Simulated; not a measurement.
## Lattice dynamics of MgI2 (model cell, started as fluorite)

Wanted: vibrations and spectra of MgI2 (model cell, started as fluorite); the cell is already relaxed. After the zone centre comes a 2×2×2 q mesh on a 12×12×12 k mesh.

Calculated with an electronic-structure code; DFT PBEsol, scalar-relativistic, plane waves, PAW.

The structure was built from a prototype and need not be the compound's stable phase.

### Step 1. The structure

It takes space group Fm-3m (No. 225, cubic). Conventional cell: a = 7.415 Å, b = 7.415 Å, c = 7.415 Å, α = 90.00°, β = 90.00°, γ = 90.00°. Nearest to Mg lie 8 I at 3.21 Å. I has 4 Mg at 3.21 Å nearest. Farther neighbours and most contacts between anions are not listed.

### Step 2. Modes at Γ

The cell comes from relaxations at this level that are not shown. The zone centre comes first: it holds the modes that light can see, as far as symmetry allows. The response to a homogeneous field gives the Born charges and the dielectric tensor, and its change with displacement the Raman tensors.

File input.yaml:

```yaml
crystal:
  lattice:
    - [0.0, 3.7074529804, 3.7074529804]
    - [3.7074529804, 0.0, 3.7074529804]
    - [3.7074529804, 3.7074529804, 0.0]
  atoms:
    - { symbol: Mg, position: [0.0, 0.0, 0.0] }
    - { symbol: I, position: [0.25, 0.25, 0.25] }
    - { symbol: I, position: [0.75, 0.75, 0.75] }
kpoints:
  mp_grid: { grid: [12, 12, 12] }
hamiltonian:
  xc: pbesol
scf:
  occupations: { method: fixed }
output:
  eigenvalues: true
phonons:
  method: dfpt
  dielectric: true
  rigid_motions: translations
  raman: true
```

Started as:

```console
> dft run input.yaml --threads 4 --pin off --max-ram 7168MiB --backend cpu --events-out ev --progress --plain --runs-dir out
```

Numbers of over 12 decimals in the logs are rounded to 6 here.

The program printed:

```text
Engine: dft, x86_64-unknown-linux-gnu
Pseudopotentials: kind: paw
Pseudopotential: Mg, paw, valence charge 10, recommended cutoff 420 eV (normal), Mg.paw
Pseudopotential: I, paw, valence charge 17, recommended cutoff 420 eV (normal), I.paw
Functional definition: PBEsol
  exchange = pbesol_x
  correlation = pbesol_c
Crystal: 3 atoms, lattice volume = 101.919 Å³
Basis set: ecut = 420 eV, 1989 PW (Γ), exchange–correlation on 72×72×72 points (8 copies of the dense FFT grid, shifted against one another)
Bands: 27, of which v1, the nominal top of the filled ones, is band 22 counted from 1 (21 counted from 0)
Symmetry: 48 space group operations
k-points: 280 of 1728 (irreducible under 4 space group operations, time reversal used)
Non-local potential: Mg, projectors of the file, l = 0: 3, l = 1: 2, l = 2: 1
Non-local potential: I, projectors of the file, l = 0: 2, l = 1: 2, l = 2: 2, l = 3: 2
PAW form: soft (Blöchl's): semilocal exchange-correlation on the pseudo side does not see the compensation charge
PAW frozen core: Mg, regenerated for the run's functional, and the local potential with it (the file was generated under x = pbe(κ = 0.804, μ = 0.219515), c = pbe(β = 0.066725))
PAW frozen core: I, regenerated for the run's functional, and the local potential with it (the file was generated under x = pbe(κ = 0.804, μ = 0.219515), c = pbe(β = 0.066725))
PAW one-centre angular grid: Mg, 110 points (default); XC on 64 Gauss nodes
PAW one-centre angular grid: I, 590 points (default); XC on 64 Gauss nodes
Initial density: superposition of atomic densities (neutral atoms: chi_scale 0, normalization atom), corrected by the library's trained network
Initial wavefunctions: pseudopotential atomic-orbital guess
Functional: x = pbesol(κ = 0.804, μ = 0.123457), c = pbesol(β = 0.046)
SCF iter   1: F=—  HF=-16778.578381 eV  |F-HF|=—  |Δ(HF+E_count)|=         —  Δρ=2.15e-3  dr2=2.94e-3  ethr=1.77e-3  ⟨swp⟩=5.1  Hψ=28782  notcnv=0  defer=779
preconditioner: auto → none  [insulator: Δε(μ)=0.654 eV  Ē_g=9.459 eV  n_scr=14 (ndim 8)  ℏωp=14.7 eV  f_vac=0.099  ε∞_Penn≈3.4]
SCF iter   2: F=—  HF=-16778.576800 eV  |F-HF|=—  |Δ(HF+E_count)|=   1.58e-3  Δρ=9.30e-4  dr2=5.66e-4  ethr=6.69e-6  ⟨swp⟩=2.9  Hψ=13130  notcnv=0  defer=832
SCF iter   3: F=—  HF=-16778.577033 eV  |F-HF|=—  |Δ(HF+E_count)|=   2.34e-4  Δρ=3.13e-4  dr2=1.44e-4  ethr=1.29e-6  ⟨swp⟩=2.0  Hψ=13735  notcnv=0  defer=830
SCF iter   4: F=—  HF=-16778.576994 eV  |F-HF|=—  |Δ(HF+E_count)|=   3.90e-5  Δρ=1.16e-4  dr2=8.07e-6  ethr=3.28e-7  ⟨swp⟩=2.7  Hψ=12089  notcnv=0  defer=830
SCF iter   5: F=—  HF=-16778.577005 eV  |F-HF|=—  |Δ(HF+E_count)|=   1.05e-5  Δρ=2.47e-5  dr2=1.21e-6  ethr=1.83e-8  ⟨swp⟩=2.0  Hψ=13240  notcnv=0  defer=807
SCF iter   6: F=—  HF=-16778.577005 eV  |F-HF|=—  |Δ(HF+E_count)|=   2.49e-7  Δρ=6.04e-6  dr2=7.98e-8  ethr=2.75e-9  ⟨swp⟩=3.0  Hψ=12331  notcnv=0  defer=776
SCF iter   7: F=—  HF=-16778.577005 eV  |F-HF|=—  |Δ(HF+E_count)|=   1.75e-8  Δρ=5.80e-7  dr2=5.34e-10  ethr=1.81e-10  ⟨swp⟩=2.0  Hψ=13161  notcnv=0  defer=775
SCF iter   8: F=-16778.577005 eV  HF=-16778.577005 eV  |F-HF|=3.64e-12  |Δ(HF+E_count)|=  3.35e-10  Δρ=6.86e-8  dr2=1.14e-11  ethr=1.00e-12  ⟨swp⟩=15.4  Hψ=55538  notcnv=0
SCF 1 converged in 8 iterations: F = -16778.577005 eV  dr2 = 1.14e-11
  greatest PAW one-centre occupation: 1.000 electrons in one spin orbital (limit 2), on the Mg atom at site 0 (counted from 0), in its partial waves of l = 0
NSCF: frozen V_eff on 1 k-points
DFPT response loops at Γ: preconditioner auto → Resta (q_TF=auto, 2.372 Å⁻¹)  ε∞=9.7 (no band partly filled); β = 1.00, the filter's whole step (`scf.mixing.beta` (0.50) is not read by the response loops at its default; to damp them type it under 1.00, their step now; it binds the ground state too); Broyden in place of MSR1
── the response to a field inside a basis, on 12×12×12 k-points: an SCF that follows is theirs, and a resumed run solves both again ──
Bands: 23, of which v1, the nominal top of the filled ones, is band 22 counted from 1 (21 counted from 0)
k-points: 182
Initial density: handed on by an earlier stage of this run
Initial wavefunctions: pseudopotential atomic-orbital guess (no wavefunctions were taken with the density)
Eigensolver: Dense (182 Hₖ)
SCF iter   1: F=—  HF=-16778.571877 eV  |F-HF|=—  |Δ(HF+E_count)|=         —  Δρ=4.70e-5  dr2=4.49e-7  ethr=1.00e-1
preconditioner: auto → none  [insulator: Δε(μ)=0.723 eV  Ē_g=6.881 eV  n_scr=14 (ndim 8)  ℏωp=14.7 eV  f_vac=0.096  ε∞_Penn≈5.6]
SCF iter   2: F=—  HF=-16778.571877 eV  |F-HF|=—  |Δ(HF+E_count)|=   7.58e-7  Δρ=2.34e-5  dr2=1.10e-7  ethr=1.02e-9
SCF iter   3: F=—  HF=-16778.571878 eV  |F-HF|=—  |Δ(HF+E_count)|=   2.82e-7  Δρ=2.42e-6  dr2=8.26e-9  ethr=2.49e-10
SCF iter   4: F=-16778.571878 eV  HF=-16778.571878 eV  |F-HF|=5.09e-11  |Δ(HF+E_count)|=   1.45e-9  Δρ=3.63e-7  dr2=7.62e-11  ethr=1.88e-11
SCF 1 converged in 4 iterations: F = -16778.571878 eV  dr2 = 7.62e-11
DFPT response loops at Γ: preconditioner auto → Resta (q_TF=auto, 2.372 Å⁻¹)  ε∞=9.1 (no band partly filled); β = 1.00, the filter's whole step (`scf.mixing.beta` (0.50) is not read by the response loops at its default; to damp them type it under 1.00, their step now; it binds the ground state too); Broyden in place of MSR1
DFPT response loops at Γ: mixed as the last ones told, above
SCF converged after 8 iterations
Free energy (F): -16778.577005 eV
Harris-Foulkes:  -16778.577005 eV  (|F-HF|=3.64e-12)
Internal energy: -16778.577005 eV  (E = F + TS)
E sigma→0 (E₀):  -16778.577005 eV
Fermi energy:    6.206895 eV
--- Per-component energies (eV) ---
  E_band       = -1114.146236
  E_kinetic    = 454.909398
  E_local      = -5579.374107  (includes V_loc(G=0)·N_el)
  E_nonlocal   = -81.793043
  E_hartree    = 2624.444895
  E_xc         = -282.851450
  E_vxc        = -293.828853  (∫ρ·V_xc dr)
  E_paw        = -9755.334581  (= ΣΔE_a)
  E_vpaw       = -862.949220  (= ΣTr[D̂ρ^β])
  E_aug_tail   = 0.000018  (compensation charges beyond the density's cutoff)
  E_ewald      = -4159.461281
  E_core_change = 0.883146  (= ΣΔE_core)
  E_smearing   = -0.000000  (= −TS)
  E_closure    = -0.000000  (closes the sum)
  Σ components = -16778.577005   (vs F -16778.577005, Δ=0.00e0)
--- Band table (eV; the first three rows and the last of 280) ---
  k-point 0: bands = [... 18 lower, 3.0326, 5.0087, 5.0087, 5.0087, 6.8471, 9.1345, 9.1345, 9.1345, ... 1 higher]
  k-point 1: bands = [... 18 lower, 3.0446, 4.7664, 4.9359, 4.9359, 7.1526, 9.1827, 9.2123, 9.2123, ... 1 higher]
  k-point 2: bands = [... 18 lower, 3.0828, 4.3219, 4.7402, 4.7402, 7.7342, 9.4201, 9.4463, 9.4463, ... 1 higher]
  k-point 279: bands = [... 18 lower, 3.5908, 3.5908, 5.8471, 5.9929, 8.1056, 10.1377, 11.6131, 11.6131, ... 1 higher]
--- Phonons (Γ-DFPT): 2 representative perturbations + reference, on 280 of 1728 k-points (Σ response iterations 6) ---
  k mesh reduced under 4 symmetry operations, with k and −k counted as one. Each operation leaves every solved perturbation unchanged. A smaller set is not considered because the run solves the response to a homogeneous field
  ASR residual: 4.714e-6 → 0.000e0 eV/Å²; symmetrization residual: 7.870e-7 eV/Å²
  ASR residual per site (eV/Å²): 4.71e-6 4.53e-6 4.53e-6
  Γ frequencies (cm⁻¹): 0.00 0.00 0.00 41.90 41.90 41.90 84.32 84.32 84.32
  ε∞ (high-frequency dielectric tensor):
        5.492169     0.000000     0.000000
        0.000000     5.492169    -0.000000
        0.000000    -0.000000     5.492169
  ε⁰ (static dielectric tensor: ions relaxed, cell fixed):
      110.347573     0.000000     0.000000
        0.000000   110.347573    -0.000000
        0.000000    -0.000000   110.347573
  ε⁰ − ε∞ (ionic part):
      104.855404     0.000000     0.000000
        0.000000   104.855404    -0.000000
        0.000000    -0.000000   104.855404
  softest optical mode at Γ: 41.90 cm⁻¹; the repairs (sum rule, projections) moved no ω² at Γ by more than (0.36 cm⁻¹)²
  Born effective charges Z* (e; rows j = field, columns β = displacement):
    site 0:
         2.90827    0.00000    0.00000
         0.00000    2.90827    0.00000
         0.00000   -0.00000    2.90827
    site 1:
        -1.45413    0.00000   -0.00000
        -0.00000   -1.45413   -0.00000
        -0.00000    0.00000   -1.45413
    site 2:
        -1.45413   -0.00000    0.00000
         0.00000   -1.45413    0.00000
        -0.00000    0.00000   -1.45413
  Z* charge neutrality: 6.000e-4 e pre-enforcement
  solved inside a basis spanned on kpoints, on 12×12×12 k-points transformed towards the longest dipole: ε∞ is read to err by 1.4e-2, Z* by 1.8e-2 e (field_mesh: kpoints solves on kpoints); Z* is corrected for what the basis lacks
  Raman tensors (in the event stream and the table raman_tensors.tsv): an entry may err by 2.0e-2 Å², one of the second-order susceptibility by 3.5e-19 pm/V (basis, points and sum rule); their sum over the sites missed zero by 1.776e-15 Å² ahead of its enforcement
  optical modes at Γ without the LO–TO term, one row a degenerate level:
      ω (cm⁻¹)  modes    IR ((D/Å)²/amu)  static Raman (Å⁴/amu)  depolarisation
         41.90      3            26.3920                 0.0000               —
         84.32      3             0.0000                55.6225           0.750
  optical modes at Γ + LO–TO along q̂ = [1.0000, 0.0000, 0.0000]:
      ω (cm⁻¹)  modes    IR ((D/Å)²/amu)  static Raman (Å⁴/amu)  depolarisation
         41.90      2            17.5947                 0.0000               —
         84.32      3             0.0000                55.6225           0.750
        187.82      1             8.7973                 0.0000               —
  optical modes at Γ + LO–TO along q̂ = [0.0000, 1.0000, 0.0000]:
      ω (cm⁻¹)  modes    IR ((D/Å)²/amu)  static Raman (Å⁴/amu)  depolarisation
         41.90      2            17.5947                 0.0000               —
         84.32      3             0.0000                55.6225           0.750
        187.82      1             8.7973                 0.0000               —
  optical modes at Γ + LO–TO along q̂ = [0.0000, 0.0000, 1.0000]:
      ω (cm⁻¹)  modes    IR ((D/Å)²/amu)  static Raman (Å⁴/amu)  depolarisation
         41.90      2            17.5947                 0.0000               —
         84.32      3             0.0000                55.6225           0.750
        187.82      1             8.7973                 0.0000               —
```

Elapsed: 6.6 min, on 4 threads of Intel Xeon Platinum 8488C (Sapphire Rapids), shared host; peak memory 2.8 GiB; 25 min of CPU time.

Numbers from this step:

```yaml
gap_on_the_k_mesh: 0.6402 eV
volume_per_atom: 33.97 Å³
sum_rule_residual_before_enforcement: 4.71e-6 eV/Å²
miss_of_the_charge_sum_rule: 6.00e-4 e
estimated_error_of_the_dielectric_tensor: 0.01426
estimated_error_of_the_born_charges: 0.01770 e
point_group: m-3m
highest_optical_mode_at_the_zone_centre_no_lo_to_term: 84.32 cm⁻¹
lowest_optical_zone_centre_mode: 41.9 cm⁻¹
mean_high_frequency_dielectric_constant: 5.492
largest_born_charge_third_of_the_trace: 2.908 e
mean_static_dielectric_constant: 110.3
top_of_the_zone_centre_spectrum_with_the_field: 187.8 cm⁻¹
```

Without the LO-TO term. Patterns of degenerate modes are one choice out of their space. Modes at Γ, with each element's share of the kinetic energy:

```
mode  frequency (cm⁻¹)  symmetry  Mg %  I %
   1               0.0  acoustic     9   91
   2               0.0  acoustic     9   91
   3               0.0  acoustic     9   91
   4              41.9       T1u    91    9
   5              41.9       T1u    91    9
   6              41.9       T1u    91    9
   7              84.3       T2g     0  100
   8              84.3       T2g     0  100
   9              84.3       T2g     0  100
```

Displacements in mode 4 (41.9 cm⁻¹), the largest set to 1:
```
Mg1  0.00  0.00  1.00
I2   0.00  0.00 -0.10
I3   0.00  0.00 -0.10
```

Displacements in mode 8 (84.3 cm⁻¹), the largest set to 1:
```
Mg1  0.00  0.00  0.00
I2  -0.05  1.00  0.31
I3   0.05 -1.00 -0.31
```

Optical modes at the zone centre, without and with the macroscopic field of the longitudinal modes; each column is sorted by frequency, so a row need not hold one and the same mode. Modes with and without the field, by row:

| rank among optical modes | no field (cm⁻¹) | q along (1, 0, 0) (cm⁻¹) |
| --- | --- | --- |
| 1 | 41.9 | 41.9 |
| 2 | 41.9 | 41.9 |
| 3 | 41.9 | 84.3 |
| 4 | 84.3 | 84.3 |
| 5 | 84.3 | 84.3 |
| 6 | 84.3 | 187.8 |

Born charge (rows field, columns displacement) (e), principal values of the symmetric part by kind of site:

```csv
atom,atoms with these values,low,middle,high,mean
Mg1,1,2.91,2.91,2.91,2.91
I2,2,-1.45,-1.45,-1.45,-1.45
```

In full for I2:

```
-1.45  0.00  0.00
 0.00 -1.45  0.00
 0.00  0.00 -1.45
```

High-frequency dielectric tensor:

```
5.49 0.00 0.00
0.00 5.49 0.00
0.00 0.00 5.49
```

Static dielectric tensor (ions relaxed, fixed cell):

```
110.3   0.0   0.0
  0.0 110.3   0.0
  0.0   0.0 110.3
```

Transverse modes. Infrared lines, with heights relative to the strongest:

```csv
position (cm⁻¹),label,relative intensity
42,T1u,100
84,T2g,0.0
```

Activity x (w_L - w)^4 (n + 1)/w, 532 nm, 300 K; the tensors are static ones, while 532 nm light lies above the computed direct gap, where resonance would change the heights; modes without the macroscopic field alone. Lines of the Raman spectrum (strongest = 100):

| position (cm⁻¹) | label | relative intensity |
| --- | --- | --- |
| 42 | T1u | 0.0 |
| 84 | T2g | 100 |

Before it was imposed, the acoustic sum rule was missed by 4.7e-6 eV/Å² and the charge sum rule by 6.0e-4 e. Small misses are needed for a sound result but don't prove that mesh and cutoff are converged. The lowest optical mode is real, 41.9 cm⁻¹.

(Part 1 of 2 ends here.)

[Logs are printed without paths, hosts, clocks, repeated set-up lines and the standing remarks that a program may print on its own settings, such as how far it seeks lower states.]

[Hosts, paths, dates, database ids (printed as entryN), source tags and the programs' standing remarks are cut or masked in the printed files.]
